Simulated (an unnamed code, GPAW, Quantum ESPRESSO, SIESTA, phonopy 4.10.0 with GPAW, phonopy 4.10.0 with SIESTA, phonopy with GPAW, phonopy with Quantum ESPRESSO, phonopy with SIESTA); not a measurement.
# Na3SeBr (Pm-3m): zone-centre modes from displaced atoms, part 2 of 3

Is this structure of Na3SeBr (Pm-3m) stable at the zone centre, and do the programs agree?

Quantum ESPRESSO 7.5; DFT PBE, scalar-relativistic, plane waves, JTH PAW pseudopotentials (first level; the others are named where they enter).

So far, highest optical zone-centre mode (no LO-TO term) (cm⁻¹): step 5 (force constants by phonopy, Quantum ESPRESSO PBE (own cell)) 282.

The structure was built from a prototype and need not be the compound's stable phase.

## Step 7: Displaced cells, GPAW PBE (own cell)

Level of this step: DFT PBE, scalar-relativistic, plane waves, GPAW PAW setups (GPAW).

The input, forces.py:

```python
import os
import numpy as np
from ase.io import read, write
from gpaw import GPAW, PW, FermiDirac
from glob import glob
from ase.parallel import parprint, world

def calculator(label):
    return GPAW(mode=PW(650), xc='PBE', kpts={'size': (4, 4, 4), 'gamma': True}, occupations=FermiDirac(0.01),
                convergence={'forces': 1e-4, 'density': 1e-7}, maxiter=200, txt=label + '.txt')

forces = []
for name in sorted(glob('POSCAR-*')):
    atoms = read(name, format='vasp')
    atoms.calc = calculator(name.replace('POSCAR', 'disp'))
    forces.append(atoms.get_forces())
    parprint(name, 'energy', round(atoms.get_potential_energy(), 6), 'eV  largest force', round(float(abs(forces[-1]).max()), 5), 'eV/A', flush=True)
if world.rank == 0:
    np.save('forces.npy', np.array(forces))
```

The input, POSCAR:

```
Br Se Na
 1.0000000000000000
     5.4589686000000031    0.0000000000000000    0.0000000000000000
     0.0000000000000000    5.4589686000000031    0.0000000000000000
     0.0000000000000000    0.0000000000000000    5.4589686000000031
 Br  Se  Na 
   1   1   3
Direct
  0.0000000000000000  0.0000000000000000  0.0000000000000000
  0.5000000000000000  0.5000000000000000  0.5000000000000000
  0.5000000000000000  0.5000000000000000  0.0000000000000000
  0.5000000000000000  0.0000000000000000  0.5000000000000000
  0.0000000000000000  0.5000000000000000  0.5000000000000000
```

The input, displace.py:

```python
import phonopy
from phonopy.interface.calculator import read_crystal_structure, write_supercells_with_displacements

cell, info = read_crystal_structure('POSCAR', interface_mode='vasp')
ph = phonopy.Phonopy(cell, supercell_matrix=[1, 1, 1], primitive_matrix='P')
ph.generate_displacements(distance=0.02)
write_supercells_with_displacements('vasp', ph.supercell, ph.supercells_with_displacements)
ph.save('phonopy_disp.yaml')
print(len(ph.supercells_with_displacements), 'displaced supercells of', len(ph.supercell), 'atoms')
```

Command:

```sh
python displace.py
mpirun -n 4 gpaw python forces.py
```

The program printed:

```text
POSCAR-001 energy -14.736366 eV  largest force 0.01084 eV/A
POSCAR-002 energy -14.735296 eV  largest force 0.10485 eV/A
POSCAR-003 energy -14.735818 eV  largest force 0.07633 eV/A
```

Hardware: 4 MPI ranks of Arm Neoverse V2, shared host.

Numbers from this step:

* net force left over, by displaced cell: 0, 0, 2.00e-5 eV/Å

The largest force components lie between 0.011 and 0.10 eV/Å. The forces are taken at 650 eV, well under the cutoff of the relaxation, so they carry a larger basis error.

## Step 8: Force constants by phonopy, GPAW PBE (own cell)

The input, phonons.py:

```python
import numpy as np
import phonopy

ph = phonopy.load('phonopy_disp.yaml', produce_fc=False, is_nac=False)
f = np.load('forces.npy')
ph.forces = f - f.mean(axis=1, keepdims=True)
ph.produce_force_constants()
ph.symmetrize_force_constants()
ph.run_qpoints([[0, 0, 0]])
print('THz', np.round(ph.qpoints.frequencies[0], 3))
ph.set_irreps([0, 0, 0], degeneracy_tolerance=0.05)
ph.show_irreps()
```

Command:

```sh
python phonons.py
```

The program printed:

```text
THz [-1.984 -1.984 -1.984 -1.463 -1.463 -1.463 -0.    -0.     0.     2.455
  2.455  2.455  8.399  8.399  8.399]

-------------------------------
  Irreducible representations
-------------------------------
q-point: [0. 0. 0.]
Point group: m-3m
Point group at q-point: m-3m

Original rotation matrices:

     1         2         3         4         5         6
 --------  --------  --------  --------  --------  --------
  1  0  0  -1  0  0   0 -1  0   0  1  0  -1  0  0   1  0  0
  0  1  0   0 -1  0   1  0  0  -1  0  0   0 -1  0   0  1  0
  0  0  1   0  0 -1   0  0  1   0  0 -1   0  0  1   0  0 -1

     7         8         9        10        11        12
 --------  --------  --------  --------  --------  --------
  0  1  0   0 -1  0   1  0  0  -1  0  0   0 -1  0   0  1  0
 -1  0  0   1  0  0   0 -1  0   0  1  0  -1  0  0   1  0  0
  0  0  1   0  0 -1   0  0 -1   0  0  1   0  0 -1   0  0  1

    13        14        15        16        17        18
 --------  --------  --------  --------  --------  --------
 -1  0  0   1  0  0   0  1  0   0 -1  0   0  0  1   0  0 -1
  0  1  0   0 -1  0   1  0  0  -1  0  0   1  0  0  -1  0  0
  0  0 -1   0  0  1   0  0 -1   0  0  1   0  1  0   0 -1  0

    19        20        21        22        23        24
 --------  --------  --------  --------  --------  --------
  0  0  1   0  0 -1   0  0  1   0  0 -1   0  0  1   0  0 -1
  0 -1  0   0  1  0  -1  0  0   1  0  0   0  1  0   0 -1  0
  1  0  0  -1  0  0   0 -1  0   0  1  0  -1  0  0   1  0  0

    25        26        27        28        29        30
 --------  --------  --------  --------  --------  --------
  0  0 -1   0  0  1   0  0 -1   0  0  1   0  0 -1   0  0  1
  1  0  0  -1  0  0   0 -1  0   0  1  0  -1  0  0   1  0  0
  0 -1  0   0  1  0  -1  0  0   1  0  0   0  1  0   0 -1  0

    31        32        33        34        35        36
 --------  --------  --------  --------  --------  --------
  0  0 -1   0  0  1   0  1  0   0 -1  0   1  0  0  -1  0  0
[...]
37        38        39        40        41        42
 --------  --------  --------  --------  --------  --------
[...]
43        44        45        46        47        48
 --------  --------  --------  --------  --------  --------
[...]
Transformation matrix:

 1.000  0.000  0.000
 0.000  1.000  0.000
 0.000  0.000  1.000

Rotation matrices after transformation matrix:

     E         i        C4        S4       C4^2       sgh
 --------  --------  --------  --------  --------  --------
[...]
C4        S4       C4^2       sgh       C2        sgd
 --------  --------  --------  --------  --------  --------
[...]
C4^2       sgh       C2        sgd       C3        S6
 --------  --------  --------  --------  --------  --------
[...]
C2        sgd       C3        S6        C4        S4
 --------  --------  --------  --------  --------  --------
[...]
C3        S6        C2        sgd       C3        S6
 --------  --------  --------  --------  --------  --------
[...]
C4        S4        C3        S6        C4        S4
 --------  --------  --------  --------  --------  --------
[...]
0  1  0   0 -1  0   0  0  1   0  0 -1   0  0  1   0  0 -1
  1  0  0  -1  0  0   1  0  0  -1  0  0   0 -1  0   0  1  0

    C3        S6        C2        sgd       C3        S6
 --------  --------  --------  --------  --------  --------
  0 -1  0   0  1  0  -1  0  0   1  0  0   0 -1  0   0  1  0
  0  0  1   0  0 -1   0  0  1   0  0 -1   0  0 -1   0  0  1
 -1  0  0   1  0  0   0  1  0   0 -1  0   1  0  0  -1  0  0

    C2        sgd       C3        S6        C4        S4
 --------  --------  --------  --------  --------  --------
 -1  0  0   1  0  0   0  1  0   0 -1  0   1  0  0  -1  0  0
  0  0 -1   0  0  1   0  0 -1   0  0  1   0  0 -1   0  0  1
  0 -1  0   0  1  0  -1  0  0   1  0  0   0  1  0   0 -1  0

Character table:

  1 (  -1.984): T1u
    ( 3,   0.0) ( 3, 180.0) ( 1,   0.0) ( 1, 180.0) ( 1, 180.0) ( 1,   0.0)
    ( 1,   0.0) ( 1, 180.0) ( 1, 180.0) ( 1,   0.0) ( 1, 180.0) ( 1,   0.0)
    ( 1, 180.0) ( 1,   0.0) ( 1, 180.0) ( 1,   0.0) ( 0,   0.0) ( 0,   0.0)
    ( 1, 180.0) ( 1,   0.0) ( 0,   0.0) ( 0,   0.0) ( 1,   0.0) ( 1, 180.0)
    ( 0,   0.0) ( 0,   0.0) ( 1, 180.0) ( 1,   0.0) ( 0,   0.0) ( 0,   0.0)
    ( 1,   0.0) ( 1, 180.0) ( 0,   0.0) ( 0,   0.0) ( 1,   0.0) ( 1, 180.0)
    ( 0,   0.0) ( 0,   0.0) ( 1, 180.0) ( 1,   0.0) ( 0,   0.0) ( 0,   0.0)
    ( 1, 180.0) ( 1,   0.0) ( 0,   0.0) ( 0,   0.0) ( 1,   0.0) ( 1, 180.0)

  4 (  -1.463): T2u
    ( 3,   0.0) ( 3, 180.0) ( 1, 180.0) ( 1,   0.0) ( 1, 180.0) ( 1,   0.0)
    ( 1, 180.0) ( 1,   0.0) ( 1, 180.0) ( 1,   0.0) ( 1,   0.0) ( 1, 180.0)
    ( 1, 180.0) ( 1,   0.0) ( 1,   0.0) ( 1, 180.0) ( 0,   0.0) ( 0,   0.0)
    ( 1,   0.0) ( 1, 180.0) ( 0,   0.0) ( 0,   0.0) ( 1, 180.0) ( 1,   0.0)
    ( 0,   0.0) ( 0,   0.0) ( 1,   0.0) ( 1, 180.0) ( 0,   0.0) ( 0,   0.0)
    ( 1, 180.0) ( 1,   0.0) ( 0,   0.0) ( 0,   0.0) ( 1, 180.0) ( 1,   0.0)
    ( 0,   0.0) ( 0,   0.0) ( 1,   0.0) ( 1, 180.0) ( 0,   0.0) ( 0,   0.0)
    ( 1,   0.0) ( 1, 180.0) ( 0,   0.0) ( 0,   0.0) ( 1, 180.0) ( 1,   0.0)

  7 (  -0.000): T1u
[...]
10 (   2.455): T1u
[...]
13 (   8.399): T1u
    ( 3,   0.0) ( 3, 180.0) ( 1,   0.0) ( 1, 180.0) ( 1, 180.0) ( 1,   0.0)
    ( 1,   0.0) ( 1, 180.0) ( 1, 180.0) ( 1,   0.0) ( 1, 180.0) ( 1,   0.0)
    ( 1, 180.0) ( 1,   0.0) ( 1, 180.0) ( 1,   0.0) ( 0,   0.0) ( 0,   0.0)
    ( 1, 180.0) ( 1,   0.0) ( 0,   0.0) ( 0,   0.0) ( 1,   0.0) ( 1, 180.0)
    ( 0,   0.0) ( 0,   0.0) ( 1, 180.0) ( 1,   0.0) ( 0,   0.0) ( 0,   0.0)
    ( 1,   0.0) ( 1, 180.0) ( 0,   0.0) ( 0,   0.0) ( 1,   0.0) ( 1, 180.0)
    ( 0,   0.0) ( 0,   0.0) ( 1, 180.0) ( 1,   0.0) ( 0,   0.0) ( 0,   0.0)
    ( 1, 180.0) ( 1,   0.0) ( 0,   0.0) ( 0,   0.0) ( 1,   0.0) ( 1, 180.0)
```

Numbers from this step:

| Item | Value |
| --- | --- |
| highest optical zone-centre mode (no LO-TO term) | 280.2 cm⁻¹ |
| lowest optical zone-centre mode | -66.19 cm⁻¹ |

No LO-TO term; unit eigenvectors of the mass-weighted matrix. Modes at Γ, with each element's share of the kinetic energy (negative means imaginary):

| mode | frequency (cm⁻¹) | symmetry | Br % | Se % | Na % |
| --- | --- | --- | --- | --- | --- |
| 1 | -66.2 | T1u | 43 | 0 | 57 |
| 2 | -66.2 | T1u | 43 | 0 | 57 |
| 3 | -66.2 | T1u | 43 | 0 | 57 |
| 4 | -48.8 | T2u | 0 | 0 | 100 |
| 5 | -48.8 | T2u | 0 | 0 | 100 |
| 6 | -48.8 | T2u | 0 | 0 | 100 |
| 7 | 0.0 | T1u | 35 | 35 | 30 |
| 8 | 0.0 | T1u | 35 | 35 | 30 |
| 9 | 0.0 | T1u | 35 | 35 | 30 |
| 10 | 81.9 | T1u | 22 | 46 | 32 |
| 11 | 81.9 | T1u | 22 | 46 | 32 |
| 12 | 81.9 | T1u | 22 | 46 | 32 |
| 13 | 280.2 | T1u | 0 | 19 | 81 |
| 14 | 280.2 | T1u | 0 | 19 | 81 |
| 15 | 280.2 | T1u | 0 | 19 | 81 |

The highest optical mode goes from 281.7 cm⁻¹ in the first level to 280.2 cm⁻¹, in a cell 1.2 % smaller.

## Step 9: Side by side: Quantum ESPRESSO PBE JTH PAW 50 (own cell) and GPAW PBE 650 (own cell)

Both runs label their modes, so like is set beside like.

Worked out from the results:

* root-mean-square difference: 58.12 cm⁻¹
* largest difference: 114.7 cm⁻¹

Optical modes, paired by symmetry label. Frequencies side by side, by row:

| q (reciprocal lattice) | mode | Quantum ESPRESSO PBE JTH PAW 50 (own cell) (cm⁻¹) | GPAW PBE 650 (own cell) (cm⁻¹) |
| --- | --- | --- | --- |
| 0 0 0 | 1 | -54.13 | -66.19 |
| 0 0 0 | 2 | -54.13 | -66.19 |
| 0 0 0 | 3 | -54.13 | -66.19 |
| 0 0 0 | 7 | 65.92 | -48.8 |
| 0 0 0 | 8 | 65.92 | -48.8 |
| 0 0 0 | 9 | 65.92 | -48.8 |
| 0 0 0 | 10 | 96.22 | 81.88 |
| 0 0 0 | 11 | 96.22 | 81.88 |
| 0 0 0 | 12 | 96.22 | 81.88 |
| 0 0 0 | 13 | 281.7 | 280.2 |
| 0 0 0 | 14 | 281.7 | 280.2 |
| 0 0 0 | 15 | 281.7 | 280.2 |

The largest difference on the solved modes is 114.7 cm⁻¹, 41 % of the first level's highest frequency, on a mode that goes from 66 to 49i cm⁻¹.

## Step 10: Displaced cells, SIESTA PBE SZP

Strictly confined atomic orbitals (SZP) keep the basis small; forces then carry an error of the basis and a ripple from the real-space grid.

This step: DFT PBE, numerical atomic orbitals (SZP), PseudoDojo norm-conserving pseudopotentials converted to PSML (SIESTA 5.4.2).

The input, forces.py:

```python
import os
import numpy as np
from ase.io import read, write
from ase.units import Rydberg
from ase.calculators.siesta import Siesta
from ase.calculators.siesta.parameters import Species
from glob import glob

def calculator(label):
    return Siesta(label='siesta', directory=label, command='mpirun -n 4 siesta < PREFIX.fdf > PREFIX.out', xc='PBE', basis_set='SZP',
                  energy_shift=0.005 * Rydberg, mesh_cutoff=800 * Rydberg, spin='non-polarized', pseudo_path=os.path.abspath('pseudo'), symlink_pseudos=True,
                  species=[Species(symbol=e, basis_set='SZP', pseudopotential=e + '.psml') for e in ['Br', 'Se', 'Na']],
                  fdf_arguments={'kgrid.MonkhorstPack': ['4 0 0 0.0', '0 4 0 0.0', '0 0 4 0.0'], 'SCF.DM.Tolerance': 1e-6, 'MaxSCFIterations': 200, 'SCF.MustConverge': True,
                                 'ElectronicTemperature': '0.01 eV', 'SCF.Mixer.Weight': 0.2, 'SCF.Mixer.History': 8, 'Diag.ParallelOverK': True,
                                 'Grid.CellSampling': ['0.5 0.5 0.0', '0.5 0.0 0.5', '0.0 0.5 0.5']})

forces = []
for name in sorted(glob('POSCAR-*')):
    atoms = read(name, format='vasp')
    atoms.calc = calculator(name.replace('POSCAR', 'disp'))
    forces.append(atoms.get_forces())
    print(name, 'energy', round(atoms.get_potential_energy(), 6), 'eV  largest force', round(float(abs(forces[-1]).max()), 5), 'eV/A', flush=True)
np.save('forces.npy', np.array(forces))
```

The input, POSCAR:

```
Br Se Na
 1.0000000000000000
     5.4805629000000007    0.0000000000000000    0.0000000000000000
     0.0000000000000000    5.4805629000000007    0.0000000000000000
     0.0000000000000000    0.0000000000000000    5.4805629000000007
 Br  Se  Na 
   1   1   3
Direct
  0.0000000000000000  0.0000000000000000  0.0000000000000000
  0.4999999999999999  0.4999999999999999  0.4999999999999999
  0.4999999999999999  0.4999999999999999  0.0000000000000000
  0.4999999999999999  0.0000000000000000  0.4999999999999999
  0.0000000000000000  0.4999999999999999  0.4999999999999999
```

displace.py is that of step 7.

Command:

```sh
python displace.py
python forces.py
```

The program printed:

```text
POSCAR-001 energy -7462.239311 eV  largest force 0.01086 eV/A
POSCAR-002 energy -7462.238249 eV  largest force 0.10424 eV/A
POSCAR-003 energy -7462.238778 eV  largest force 0.07743 eV/A
```

Worked out from the results:

```
net force left over, by displaced cell : 1.00e-5, 3.10e-4, 2.00e-5 eV/Å
```

The largest force components lie between 0.011 and 0.10 eV/Å.

## Step 11: Force constants by phonopy, SIESTA PBE SZP

phonons.py is that of step 8.

Command:

```sh
python phonons.py
```

The program printed:

```text
THz [-3.151 -3.151 -3.151 -2.111 -2.111 -2.111 -0.    -0.     0.     2.37
  2.37   2.37   8.461  8.461  8.461]

-------------------------------
  Irreducible representations
-------------------------------
q-point: [0. 0. 0.]
Point group: m-3m
Point group at q-point: m-3m

Original rotation matrices:

     1         2         3         4         5         6
 --------  --------  --------  --------  --------  --------
  1  0  0  -1  0  0   0 -1  0   0  1  0  -1  0  0   1  0  0
  0  1  0   0 -1  0   1  0  0  -1  0  0   0 -1  0   0  1  0
  0  0  1   0  0 -1   0  0  1   0  0 -1   0  0  1   0  0 -1

     7         8         9        10        11        12
 --------  --------  --------  --------  --------  --------
[...]
13        14        15        16        17        18
 --------  --------  --------  --------  --------  --------
[...]
37        38        39        40        41        42
[...]
43        44        45        46        47        48
[...]
Transformation matrix:

 1.000  0.000  0.000
 0.000  1.000  0.000
[...]
C2        sgd       C3        S6        C4        S4
[...]
C3        S6        C2        sgd       C3        S6
[...]
C4        S4        C3        S6        C4        S4
[...]
C3        S6        C2        sgd       C3        S6
 --------  --------  --------  --------  --------  --------
[...]
C2        sgd       C3        S6        C4        S4
 --------  --------  --------  --------  --------  --------
[...]
0  0 -1   0  0  1   0  0 -1   0  0  1   0  0 -1   0  0  1
  0 -1  0   0  1  0  -1  0  0   1  0  0   0  1  0   0 -1  0

Character table:

  1 (  -3.151): T2u
    ( 3,   0.0) ( 3, 180.0) ( 1, 180.0) ( 1,   0.0) ( 1, 180.0) ( 1,   0.0)
    ( 1, 180.0) ( 1,   0.0) ( 1, 180.0) ( 1,   0.0) ( 1,   0.0) ( 1, 180.0)
    ( 1, 180.0) ( 1,   0.0) ( 1,   0.0) ( 1, 180.0) ( 0,   0.0) ( 0,   0.0)
[...]
4 (  -2.111): T1u
[...]
7 (  -0.000): T1u
[...]
10 (   2.370): T1u
[...]
13 (   8.461): T1u
[...]
( 0,   0.0) ( 0,   0.0) ( 1, 180.0) ( 1,   0.0) ( 0,   0.0) ( 0,   0.0)
    ( 1, 180.0) ( 1,   0.0) ( 0,   0.0) ( 0,   0.0) ( 1,   0.0) ( 1, 180.0)
```

Worked out from the results:

```yaml
highest_optical_zone_centre_mode_no_lo_to_term: 282.2 cm⁻¹
lowest_optical_zone_centre_mode: -105.1 cm⁻¹
```

No LO-TO term; unit eigenvectors of the mass-weighted matrix. Modes at Γ, with each element's share of the kinetic energy (negative means imaginary):

| mode | frequency (cm⁻¹) | symmetry | Br % | Se % | Na % |
| --- | --- | --- | --- | --- | --- |
| 1 | -105.1 | T2u | 0 | 0 | 100 |
| 2 | -105.1 | T2u | 0 | 0 | 100 |
| 3 | -105.1 | T2u | 0 | 0 | 100 |
| 4 | -70.4 | T1u | 41 | 0 | 59 |
| 5 | -70.4 | T1u | 41 | 0 | 59 |
| 6 | -70.4 | T1u | 41 | 0 | 59 |
| 7 | 0.0 | T1u | 35 | 35 | 30 |
| 8 | 0.0 | T1u | 35 | 35 | 30 |
| 9 | 0.0 | T1u | 35 | 35 | 30 |
| 10 | 79.1 | T1u | 24 | 46 | 29 |
| 11 | 79.1 | T1u | 24 | 46 | 29 |
| 12 | 79.1 | T1u | 24 | 46 | 29 |
| 13 | 282.2 | T1u | 0 | 19 | 81 |
| 14 | 282.2 | T1u | 0 | 19 | 81 |
| 15 | 282.2 | T1u | 0 | 19 | 81 |

Displacements in mode 1 (-105.1 cm⁻¹), the largest set to 1:
```
Br1  0.00  0.00  0.00
Se2  0.00  0.00  0.00
Na3 -0.30 -1.00  0.00
Na4  0.30  0.00 -0.69
Na5  0.00  1.00  0.69
```

Displacements in mode 5 (-70.4 cm⁻¹), the largest set to 1:
```
Br1  0.00  0.63  0.52
Se2  0.00 -0.02 -0.02
Na3  0.00 -1.00 -0.09
Na4  0.00 -0.12 -0.82
Na5  0.00 -1.00 -0.82
```

The highest optical mode goes from 281.7 cm⁻¹ in the first level to 282.2 cm⁻¹ in the same cell.

## Step 12: The two compared: Quantum ESPRESSO PBE JTH PAW 50 (own cell) and SIESTA PBE SZP

Worked out from the results:

```
root-mean-square difference : 86.32 cm⁻¹
largest difference          : 171.0 cm⁻¹
```

Optical modes, paired by symmetry label. Frequencies side by side, by row:

| q (reciprocal lattice) | mode | Quantum ESPRESSO PBE JTH PAW 50 (own cell) (cm⁻¹) | SIESTA PBE SZP (cm⁻¹) |
| --- | --- | --- | --- |
| 0 0 0 | 1 | -54.13 | -70.41 |
| 0 0 0 | 2 | -54.13 | -70.41 |
| 0 0 0 | 3 | -54.13 | -70.41 |
| 0 0 0 | 7 | 65.92 | -105.1 |
| 0 0 0 | 8 | 65.92 | -105.1 |
| 0 0 0 | 9 | 65.92 | -105.1 |
| 0 0 0 | 10 | 96.22 | 79.06 |
| 0 0 0 | 11 | 96.22 | 79.06 |
| 0 0 0 | 12 | 96.22 | 79.06 |
| 0 0 0 | 13 | 281.7 | 282.2 |
| 0 0 0 | 14 | 281.7 | 282.2 |
| 0 0 0 | 15 | 281.7 | 282.2 |

The largest difference on the solved modes is 171.0 cm⁻¹, 61 % of the first level's highest frequency, on a mode that goes from 66 to 105i cm⁻¹.

## Step 13: Displaced cells, GPAW PBE szp(dzp)

Atomic orbitals (szp(dzp)) on a grid make a smaller and less complete basis than plane waves.

This step: DFT PBE, scalar-relativistic, numerical atomic orbitals (szp(dzp)), GPAW PAW setups (GPAW 26.7.0).

The input, forces.py:

```python
import os
import numpy as np
from ase.io import read, write
from gpaw import GPAW, FermiDirac
from glob import glob
from ase.parallel import parprint, world

def calculator(label):
    return GPAW(mode='lcao', basis='szp(dzp)', h=0.14, xc='PBE', kpts={'size': (4, 4, 4), 'gamma': True},
                occupations=FermiDirac(0.01), convergence={'density': 1e-7}, maxiter=200, txt=label + '.txt')

forces = []
for name in sorted(glob('POSCAR-*')):
    atoms = read(name, format='vasp')
    atoms.calc = calculator(name.replace('POSCAR', 'disp'))
    forces.append(atoms.get_forces())
    parprint(name, 'energy', round(atoms.get_potential_energy(), 6), 'eV  largest force', round(float(abs(forces[-1]).max()), 5), 'eV/A', flush=True)
if world.rank == 0:
    np.save('forces.npy', np.array(forces))
```

POSCAR is that of step 10.

displace.py is that of step 10.

Command:

```sh
python displace.py
mpirun -n 4 gpaw python forces.py
```

The program printed:

```text
POSCAR-001 energy -13.901213 eV  largest force 0.01124 eV/A
POSCAR-002 energy -13.899632 eV  largest force 0.13744 eV/A
POSCAR-003 energy -13.900587 eV  largest force 0.07852 eV/A
```

Hardware: 4 MPI ranks.

Worked out from the results:

```yaml
net_force_left_over_by_displaced_cell: 0.00551, 0.02997, 3.40e-4 eV/Å
```

The largest force components lie between 0.011 and 0.14 eV/Å. The forces don't sum to zero: up to 0.030 eV/Å is left over, a ripple of the grid that the frequencies inherit.

(Part 2 of 3 ends here.)

[Host names and launcher messages were left out of these logs when they were recorded.]

[Logs are printed without paths, hosts, clocks, repeated set-up lines and the standing remarks that a program may print on its own settings, such as how far it seeks lower states.]

[Hosts, paths, dates, database ids (printed as entryN), source tags and the programs' standing remarks are cut or masked in the printed files.]
